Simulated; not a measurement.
# What other settings do to the phonons of CsI (model cell, started as zinc blende)

Wanted: the effect of changed and faulty phonon settings on CsI (model cell, started as zinc blende).

Main program and level: unnamed code; DFT PBEsol, scalar-relativistic, plane waves, norm-conserving pseudopotentials.

The structure was built from a prototype and need not be the compound's stable phase.

## 1. The structure

The structure is cubic, space group F-43m (No. 216). The conventional cell has a = 8.552 Å, b = 8.552 Å, c = 8.552 Å, α = 90.00°, β = 90.00°, γ = 90.00°. Cs has 4 I at 3.70 Å nearest. Nearest to I lie 4 Cs at 3.70 Å. Farther neighbours and most contacts between anions are not listed.

Coordinates:

```cif
data_structure
_symmetry_space_group_name_H-M 'P 1'
_symmetry_Int_Tables_number 1
_cell_length_a 6.0471
_cell_length_b 6.0471
_cell_length_c 6.0471
_cell_angle_alpha 60.000
_cell_angle_beta 60.000
_cell_angle_gamma 60.000
_cell_volume 156.36
loop_
_atom_site_label
_atom_site_type_symbol
_atom_site_fract_x
_atom_site_fract_y
_atom_site_fract_z
_atom_site_occupancy
Cs1 Cs 0.00000 0.00000 0.00000 1
I2 I 0.25000 0.25000 0.25000 1
```

## 2. Linear response at the zone centre

The cell comes from relaxations at this level that are not shown. The zone centre comes first: it holds the modes that light can see, as far as symmetry allows. The response to a homogeneous field gives the Born charges and the dielectric tensor, and its change with displacement the Raman tensors.

Input file input.yaml:

```yaml
crystal:
  lattice:
    - [0.0, 4.2759756431, 4.2759756431]
    - [4.2759756431, 0.0, 4.2759756431]
    - [4.2759756431, 4.2759756431, 0.0]
  atoms:
    - { symbol: Cs, position: [0.0, 0.0, 0.0] }
    - { symbol: I, position: [0.25, 0.25, 0.25] }
kpoints:
  mp_grid: { grid: [4, 4, 4] }
hamiltonian:
  xc: pbesol
  pseudopotentials: { kind: nc }
scf:
  occupations: { method: fixed }
output:
  eigenvalues: true
phonons:
  method: dfpt
  dielectric: true
  rigid_motions: translations
  raman: true
```

Command:

```sh
dft run input.yaml --threads 4 --pin off --max-ram 7168MiB --backend cpu --events-out ev --progress --plain --runs-dir out
```

Numbers of over 12 decimals in the logs are rounded to 6 here.

The log of the run:

```text
Engine: dft, x86_64-unknown-linux-gnu
Pseudopotentials: kind: nc
Pseudopotential: Cs, nc, valence charge 9, recommended cutoff 680.284656 eV (normal), Cs.nc.paw (PseudoDojo's, or run here from an input of PseudoDojo's: the run reads no file of this project's for it)
Pseudopotential: I, nc, valence charge 7, recommended cutoff 952.398519 eV (normal), I.nc.paw (PseudoDojo's, or run here from an input of PseudoDojo's: the run reads no file of this project's for it)
Functional definition: PBEsol
  exchange = pbesol_x
  correlation = pbesol_c
Crystal: 2 atoms, lattice volume = 156.364 Å³
Basis set: ecut = 952.398519 eV, 10417 PW (Γ), exchange–correlation on 128×128×128 points (8 copies of the dense FFT grid, shifted against one another)
Bands: 12, of which v1, the nominal top of the filled ones, is band 8 counted from 1 (7 counted from 0)
Symmetry: 24 space group operations
k-points: 18 of 64 (irreducible under 4 space group operations, time reversal used)
Non-local potential: Cs, projectors of the file, l = 0: 2, l = 1: 2, l = 2: 2, l = 3: 2
Non-local potential: I, projectors of the file, l = 0: 2, l = 1: 2, l = 2: 2, l = 3: 2
Initial density: superposition of atomic densities (chi_scale 0.1, normalization cell, long waves kept (reshape's long-wave potential 0.00 eV rms))
Initial wavefunctions: pseudopotential atomic-orbital guess
Functional: x = pbesol(κ = 0.804, μ = 0.123457), c = pbesol(β = 0.046)
SCF iter   1: F=—  HF=-991.560698 eV  |F-HF|=—  |Δ(HF+E_count)|=         —  Δρ=1.41e-2  dr2=8.19e-1  ethr=3.10e-3  ⟨swp⟩=5.3  Hψ=1281  notcnv=0  defer=8
preconditioner: auto → none  [insulator: Δε(μ)=3.116 eV  Ē_g=10.368 eV  n_scr=14 (ndim 8)  ℏωp=11.1 eV  f_vac=0.027  ε∞_Penn≈2.1]
SCF iter   2: F=—  HF=-991.243696 eV  |F-HF|=—  |Δ(HF+E_count)|=   3.17e-1  Δρ=3.41e-3  dr2=6.16e-2  ethr=3.10e-3  ⟨swp⟩=3.1  Hψ=566  notcnv=0  defer=20
SCF iter   3: F=—  HF=-991.253218 eV  |F-HF|=—  |Δ(HF+E_count)|=   9.52e-3  Δρ=1.55e-3  dr2=7.02e-3  ethr=3.85e-4  ⟨swp⟩=2.2  Hψ=384  notcnv=0  defer=30
SCF iter   4: F=—  HF=-991.260942 eV  |F-HF|=—  |Δ(HF+E_count)|=   7.72e-3  Δρ=3.49e-4  dr2=4.04e-4  ethr=4.39e-5  ⟨swp⟩=4.0  Hψ=375  notcnv=0  defer=33
SCF iter   5: F=—  HF=-991.261513 eV  |F-HF|=—  |Δ(HF+E_count)|=   5.71e-4  Δρ=5.11e-5  dr2=3.42e-6  ethr=2.52e-6  ⟨swp⟩=3.7  Hψ=440  notcnv=0  defer=35
SCF iter   6: F=—  HF=-991.261517 eV  |F-HF|=—  |Δ(HF+E_count)|=   3.47e-6  Δρ=3.90e-6  dr2=2.22e-8  ethr=2.14e-8  ⟨swp⟩=2.1  Hψ=396  notcnv=0  defer=34
SCF iter   7: F=—  HF=-991.261465 eV  |F-HF|=—  |Δ(HF+E_count)|=   5.18e-5  Δρ=5.83e-7  dr2=3.11e-10  ethr=1.39e-10  ⟨swp⟩=2.9  Hψ=405  notcnv=0  defer=25
SCF iter   8: F=-991.261465 eV  HF=-991.261465 eV  |F-HF|=2.94e-11  |Δ(HF+E_count)|=   1.90e-9  Δρ=7.87e-8  dr2=9.23e-12  ethr=1.00e-12  ⟨swp⟩=14.8  Hψ=2184  notcnv=0
SCF 1 converged in 8 iterations: F = -991.261465 eV  dr2 = 9.23e-12
NSCF: frozen V_eff on 1 k-points
DFPT response loops at Γ: preconditioner auto → none (the input reference at scf.mixing.eps_inf says where Resta's filter doesn't serve); β = 0.50; Broyden in place of MSR1
── the response to a field inside a basis, on 4×4×4 k-points: an SCF that follows is theirs, and a resumed run solves both again ──
Bands: 9, of which v1, the nominal top of the filled ones, is band 8 counted from 1 (7 counted from 0)
k-points: 10 of 64 (irreducible under 6 space group operations, time reversal used)
Initial density: handed on by an earlier stage of this run
Initial wavefunctions: pseudopotential atomic-orbital guess (no wavefunctions were taken with the density)
Eigensolver: Dense (10 Hₖ)
SCF iter   1: F=—  HF=-991.259821 eV  |F-HF|=—  |Δ(HF+E_count)|=         —  Δρ=2.90e-5  dr2=1.68e-7  ethr=1.00e-1
preconditioner: auto → none  [insulator: Δε(μ)=4.051 eV  Ē_g=9.516 eV  n_scr=14 (ndim 8)  ℏωp=11.1 eV  f_vac=0.292  ε∞_Penn≈2.4]
SCF iter   2: F=—  HF=-991.259822 eV  |F-HF|=—  |Δ(HF+E_count)|=   5.82e-7  Δρ=1.46e-5  dr2=4.24e-8  ethr=1.05e-9
SCF iter   3: F=—  HF=-991.259822 eV  |F-HF|=—  |Δ(HF+E_count)|=   2.07e-7  Δρ=2.77e-7  dr2=2.03e-10  ethr=2.65e-10
SCF iter   4: F=-991.259822 eV  HF=-991.259822 eV  |F-HF|=1.24e-11  |Δ(HF+E_count)|=  1.61e-11  Δρ=9.87e-8  dr2=1.40e-11  ethr=1.27e-12
SCF 1 converged in 4 iterations: F = -991.259822 eV  dr2 = 1.40e-11
DFPT response loops at Γ: mixed as the last ones told, above
DFPT response loops at Γ: mixed as the last ones told, above
SCF converged after 8 iterations
Free energy (F): -991.261465 eV
Harris-Foulkes:  -991.261465 eV  (|F-HF|=2.94e-11)
Internal energy: -991.261465 eV  (E = F + TS)
E sigma→0 (E₀):  -991.261465 eV
Fermi energy:    -0.587808 eV
--- Per-component energies (eV) ---
  E_band       = -111.185554
  E_kinetic    = 227.029707
  E_local      = -694.083303  (includes V_loc(G=0)·N_el)
  E_nonlocal   = 144.539549
  E_hartree    = 212.539847
  E_xc         = -294.424282
  E_vxc        = -213.751147  (∫ρ·V_xc dr)
  E_ewald      = -586.862984
  E_smearing   = -0.000000  (= −TS)
  E_closure    = -0.000000  (closes the sum)
  Σ components = -991.261465   (vs F -991.261465, Δ=0.00e0)
--- Band table (eV; the first three rows and the last of 18) ---
  k-point 0: bands = [... 4 lower, -7.3809, -0.7595, -0.7595, -0.7595, 3.2517, 5.8050, 5.8050, 6.8651]
  k-point 1: bands = [... 4 lower, -7.3508, -0.8239, -0.7203, -0.7203, 3.9443, 5.6072, 5.6072, 6.4194]
  k-point 2: bands = [... 4 lower, -7.3228, -0.8523, -0.6823, -0.6823, 4.9844, 5.1189, 5.7467, 5.7467]
  k-point 17: bands = [... 4 lower, -7.2525, -0.8756, -0.7168, -0.5878, 4.5578, 4.9952, 6.3718, 6.5602]
--- Phonons (Γ-DFPT): 2 representative perturbations + reference, on 18 of 64 k-points (Σ response iterations 6) ---
  k mesh reduced under 4 symmetry operations, with k and −k counted as one. Each operation leaves every solved perturbation unchanged. A smaller set is not considered because the run solves the response to a homogeneous field
  ASR residual: 7.765e-5 → 0.000e0 eV/Å²; symmetrization residual: 1.265e-5 eV/Å²
  ASR residual per site (eV/Å²): 3.08e-5 7.77e-5
  Γ frequencies (cm⁻¹): 0.00 0.00 0.00 65.89 65.89 65.89
  ε∞ (high-frequency dielectric tensor):
        2.199415    -0.000000     0.000000
       -0.000000     2.199415     0.000000
        0.000000     0.000000     2.199415
  ε⁰ (static dielectric tensor: ions relaxed, cell fixed):
        3.543220    -0.000000    -0.000000
       -0.000000     3.543220     0.000000
       -0.000000     0.000000     3.543220
  ε⁰ − ε∞ (ionic part):
        1.343805    -0.000000    -0.000000
       -0.000000     1.343805     0.000000
       -0.000000     0.000000     1.343805
  softest optical mode at Γ: 65.89 cm⁻¹; the repairs (sum rule, projections) moved no ω² at Γ by more than (0.57 cm⁻¹)²
  Born effective charges Z* (e; rows j = field, columns β = displacement):
    site 0:
         1.09706    0.00000   -0.00000
        -0.00000    1.09706    0.00000
         0.00000    0.00000    1.09706
    site 1:
        -1.09706   -0.00000    0.00000
         0.00000   -1.09706   -0.00000
        -0.00000   -0.00000   -1.09706
  Z* charge neutrality: 5.090e-4 e pre-enforcement
  solved inside a basis spanned on kpoints, on 4×4×4 k-points: ε∞ is read to err by 4.0e-3, Z* by 9.8e-3 e (field_mesh: kpoints solves on kpoints); Z* is corrected for what the basis lacks
  Raman tensors (in the event stream and the table raman_tensors.tsv): an entry may err by 2.9e-3 Å², one of the second-order susceptibility by 6.5e-3 pm/V (basis, points and sum rule); their sum over the sites missed zero by 9.216e-5 Å² ahead of its enforcement
  optical modes at Γ without the LO–TO term, one row a degenerate level:
      ω (cm⁻¹)  modes    IR ((D/Å)²/amu)  static Raman (Å⁴/amu)  depolarisation
         65.89      3             1.2832                 9.3107           0.750
  optical modes at Γ + LO–TO along q̂ = [1.0000, 0.0000, 0.0000]:
      ω (cm⁻¹)  modes    IR ((D/Å)²/amu)  static Raman (Å⁴/amu)  depolarisation
         65.89      2             0.8554                 6.2071           0.750
         83.63      1             0.4277                 1.4062           0.750
  optical modes at Γ + LO–TO along q̂ = [0.0000, 1.0000, 0.0000]:
      ω (cm⁻¹)  modes    IR ((D/Å)²/amu)  static Raman (Å⁴/amu)  depolarisation
         65.89      2             0.8554                 6.2071           0.750
         83.63      1             0.4277                 1.4062           0.750
  optical modes at Γ + LO–TO along q̂ = [0.0000, 0.0000, 1.0000]:
      ω (cm⁻¹)  modes    IR ((D/Å)²/amu)  static Raman (Å⁴/amu)  depolarisation
         65.89      2             0.8554                 6.2071           0.750
         83.63      1             0.4277                 1.4062           0.750
```

Wall time 1.8 min (4 threads of Intel Xeon Platinum 8488C (Sapphire Rapids), shared host); peak memory 1.8 GiB.

In the SCF lines HF is the Harris–Foulkes energy and dr2 the Hartree energy of the density residual, in eV; the loop may stop once dr2 is under the threshold and the program's other checks hold. Hψ counts applications of the Hamiltonian.

Numbers from this step:

```
gap on the k-mesh                                       : 3.839 eV
volume per atom                                         : 78.18 Å³
sum-rule residual before enforcement                    : 7.77e-5 eV/Å²
miss of the charge sum rule                             : 5.09e-4 e
estimated error of the dielectric tensor                : 0.004030
estimated error of the Born charges                     : 0.009777 e
point group                                             : -43m
highest optical mode at the zone centre (no LO-TO term) : 65.89 cm⁻¹
lowest optical zone-centre mode                         : 65.89 cm⁻¹
mean high-frequency dielectric constant                 : 2.199
largest Born charge (third of the trace)                : 1.097 e
mean static dielectric constant                         : 3.543
top of the zone-centre spectrum with the field          : 83.63 cm⁻¹
```

Without the LO-TO term. Patterns of degenerate modes are one choice out of their space. Modes at Γ, with each element's share of the kinetic energy:

| mode | frequency (cm⁻¹) | symmetry | Cs % | I % |
| --- | --- | --- | --- | --- |
| 1 | 0.0 | acoustic | 51 | 49 |
| 2 | 0.0 | acoustic | 51 | 49 |
| 3 | 0.0 | acoustic | 51 | 49 |
| 4 | 65.9 | T2 | 49 | 51 |
| 5 | 65.9 | T2 | 49 | 51 |
| 6 | 65.9 | T2 | 49 | 51 |

Displacements in mode 6 (65.9 cm⁻¹), the largest set to 1:
```
Cs1  0.00  0.09 -0.95
I2   0.00 -0.09  1.00
```

Before it was imposed, the acoustic sum rule was missed by 7.8e-5 eV/Å² and the charge sum rule by 5.1e-4 e. Small misses are needed for a sound result but don't prove that mesh and cutoff are converged. The lowest optical mode is real, 65.9 cm⁻¹.

## 3. The dispersion

Stability and thermal properties need the whole zone. Linear response on a 2×2×2 q mesh gives force constants as far as a supercell of that size would, and the tensors from the zone-centre run are typed in so that the long-range dipole term is interpolated apart.

input.yaml, the sections that differ from step 2:

```yaml
phonons:
  method: dfpt
  qmesh: [2, 2, 2]
  temperatures: { t_max: 1000, t_step: 50 }
  qpath:
    path:
      - [[0.0, 0.0, 0.0], [-0.5, -0.5, 0.0], [-0.375, -0.375, 0.25]]
      - [[-0.375, 0.0, 0.375], [0.0, 0.0, 0.0], [0.0, 0.0, 0.5], [-0.5, -0.25, 0.25], [-0.5, -0.5, 0.0]]
    npoints: 10
  non_analytic_term:
    high_frequency_dielectric_tensor: [[2.1994, 0.0, 0.0], [0.0, 2.1994, 0.0], [0.0, 0.0, 2.1994]]
    born_effective_charges:
      - { species: Cs, tensor: [[1.0971, 0.0, 0.0], [0.0, 1.0971, 0.0], [0.0, 0.0, 1.0971]] }
      - { species: I, tensor: [[-1.0971, 0.0, 0.0], [0.0, -1.0971, 0.0], [0.0, 0.0, -1.0971]] }
    source: "zone-centre run at this cell"
# crystal, kpoints, hamiltonian, scf, output: as in step 2
```

The log of the run:

```text
Warning: phonons: the dynamical matrix that this run interpolates holds no multipole term above the dipole-dipole one, and a site of this crystal is no centre of inversion, so its interpolated transverse optical and acoustic branches and sound speeds can stay off near Gamma, and the density of states and the thermodynamics with them. What a run solves at a wave vector of phonons.qpoints, Gamma apart, where the deck admits one, is free of this, and under fd what a larger phonons.supercell samples
[...]
Crystal: 2 atoms, lattice volume = 156.364 Å³
Basis set: ecut = 952.398519 eV, 10417 PW (Γ), exchange–correlation on 128×128×128 points (8 copies of the dense FFT grid, shifted against one another)
Bands: 12, of which v1, the nominal top of the filled ones, is band 8 counted from 1 (7 counted from 0)
Symmetry: 24 space group operations
k-points: 8 of 64 (time reversal used)
[...]
SCF iter   1: F=—  HF=-991.560776 eV  |F-HF|=—  |Δ(HF+E_count)|=         —  Δρ=1.41e-2  dr2=8.19e-1  ethr=3.10e-3  ⟨swp⟩=5.4  Hψ=570  notcnv=0  defer=3
[...]
SCF iter   8: F=-991.261465 eV  HF=-991.261465 eV  |F-HF|=3.14e-11  |Δ(HF+E_count)|=   1.95e-9  Δρ=7.71e-8  dr2=8.64e-12  ethr=1.00e-12  ⟨swp⟩=14.8  Hψ=995  notcnv=0
SCF 1 converged in 8 iterations: F = -991.261465 eV  dr2 = 8.64e-12
NSCF: frozen V_eff on 8 k-points
[...]
DFPT response loops at q = (0, 0, 0) (fractional): preconditioner auto → none (the input reference at scf.mixing.eps_inf says where Resta's filter doesn't serve); β = 0.50; Broyden in place of MSR1
[...]
SCF converged after 8 iterations
Free energy (F): -991.261465 eV
[...]
Internal energy: -991.261465 eV  (E = F + TS)
E sigma→0 (E₀):  -991.261465 eV
Fermi energy:    -0.587808 eV
[...]
--- Band table (eV; the first three rows and the last of 8) ---
  k-point 0: bands = [... 4 lower, -7.3809, -0.7595, -0.7595, -0.7595, 3.2517, 5.8050, 5.8050, 6.8651]
  k-point 1: bands = [... 4 lower, -7.3508, -0.8239, -0.7203, -0.7203, 3.9443, 5.6072, 5.6072, 6.4194]
  k-point 2: bands = [... 4 lower, -7.3228, -0.8523, -0.6823, -0.6823, 4.9844, 5.1189, 5.7467, 5.7467]
  k-point 7: bands = [... 4 lower, -7.2525, -0.8756, -0.7168, -0.5878, 4.5578, 4.9952, 6.3718, 6.5602]
--- Phonons (Γ-DFPT): 2 representative perturbations + reference (Σ response iterations 4) ---
  ASR residual: 4.778e-5 → 0.000e0 eV/Å²; symmetrization residual: 3.821e-6 eV/Å²
  ASR residual per site (eV/Å²): 3.70e-6 4.78e-5
  Γ frequencies (cm⁻¹): 0.00 0.00 0.00 65.89 65.89 65.89
--- Phonons (arbitrary-q DFPT): 3 irreducible q on the 2×2×2 mesh ---
  q = [0.0000, 0.0000, 0.0000] (star 1, of the zone-centre solve; hermiticity 7.37e-6, symmetrization 5.36e-15): -0.00 0.00 0.00 65.89 65.89 65.89
  q = [0.0000, 0.0000, -0.5000] (star 4, 2 solved perturbations on 24 of 64 k-point pairs; hermiticity 3.05e-6, symmetrization 3.64e-13, the responses' own estimated error 2.7e-4 eV/Å²): 8.88 8.88 50.65 63.55 65.48 65.48
  q = [0.0000, -0.5000, -0.5000] (star 3, 4 solved perturbations in 62 linear systems a pass and spin channel, the states on 18 of 64 k-point pairs; hermiticity 6.50e-8, symmetrization 1.04e-12, the responses' own estimated error 2.8e-4 eV/Å²): 17.05 17.05 56.53 58.22 64.92 64.92
  sum rule: each row above includes the acoustic sum rule's correction from the zone centre's row sums; it moved no ω² by more than (0.32 cm⁻¹)²
  mesh force constants: q→R imaginary residual 1.70e-17; ASR residual 4.778e-5 → 0.000e0 eV/Å²; symmetrization residual 4.441e-16 eV/Å²
  interpolated dispersion: 63 rows × 6 modes
  density of states and harmonic sums: on the 14×14×14 q-mesh, interpolated from the force constants of a 2×2×2 supercell (with the dipole–dipole term of supplied tensors)
  largest difference from the sums on the solved wave vectors: F 9.13e-2 eV, S 1.24e-4 and C_V 3.22e-5 eV/K
  zero-point energy: 0.016844 eV/cell   skipped modes (ω ≤ 0): 3   left out of the sums: 1.82e-4 of the cell's modes: C_V's classical limit lies that fraction below 3 k_B per atom; for a crystal, a wire or a layer, F and S can be off by more, and a phonons.interpolated_qmesh denser along its periods is the remedy for the sampling
```

The job ended after 32 s (4 threads; peak memory 1.4 GiB; 1.7 min of CPU time).

Numbers from this step:

```
sum-rule residual before enforcement                    : 4.78e-5 eV/Å²
lowest frequency on the path                            : 0 cm⁻¹
highest frequency on the path or at a solved wavevector : 83.6 cm⁻¹
mean frequency                                          : 45.3 cm⁻¹
Debye temperature (second moment)                       : 94 K
logarithmic mean frequency                              : 37 cm⁻¹
lowest mode on the q mesh (acoustic modes at Γ apart)   : 8.88 cm⁻¹
zero-point energy per atom                              : 8.42 meV
heat capacity at 300 K                                  : 24.82 J/(mol atoms K)
vibrational entropy at 300 K                            : 68.15 J/(mol atoms K)
```

Frequencies (cm⁻¹) solved at each irreducible wavevector; negative means imaginary. Frequencies by wavevector, by row:

| q in reciprocal lattice units | star | mode 1 | mode 2 | mode 3 | mode 4 | mode 5 | mode 6 |
| --- | --- | --- | --- | --- | --- | --- | --- |
| 0 0 0 | 1 | 0 | 0 | 0 | 65.9 | 65.9 | 65.9 |
| 0 0 -0.5 | 4 | 8.9 | 8.9 | 50.6 | 63.5 | 65.5 | 65.5 |
| 0 -0.5 -0.5 | 3 | 17.1 | 17.1 | 56.5 | 58.2 | 64.9 | 64.9 |

Symmetry leaves 3 wavevectors to solve. The lowest mode among them, the acoustic zeros apart, lies at q = (0, 0, -0.5) and is real, 8.9 cm⁻¹.

## 4. Test: Raman on, field off

The change under test: Raman on, field off. Against the base run the input also has no q mesh and a cap on SCF iterations.

input.yaml, the sections that differ from step 3:

```yaml
scf:
  occupations: { method: fixed }
  max_iter: 60
phonons:
  method: dfpt
  dielectric: false
  raman: true
# crystal, kpoints, hamiltonian, output: as in step 3
```

The log of the run:

```text
Error: invalid value for `phonons.raman`: set without dielectric: true under method: dfpt — Raman tensors are formed of the response to a field; remove raman, or set dielectric: true
```

Run time: 0.03 s. Hardware: 4 threads; peak memory 0.042 GiB.

The program refused the input before any cycle.

The program's message: “Error: invalid value for `phonons.raman`: set without dielectric: true under method: dfpt — Raman tensors are formed of the response to a field; remove raman, or set dielectric: true”

The fault put into the input: Raman tensors without the field response.

(Continued in part 2 of 2.)

[Logs are printed without paths, hosts, clocks, repeated set-up lines and the standing remarks that a program may print on its own settings, such as how far it seeks lower states.]

[Hosts, paths, dates, database ids (printed as entryN), source tags and the programs' standing remarks are cut or masked in the printed files.]
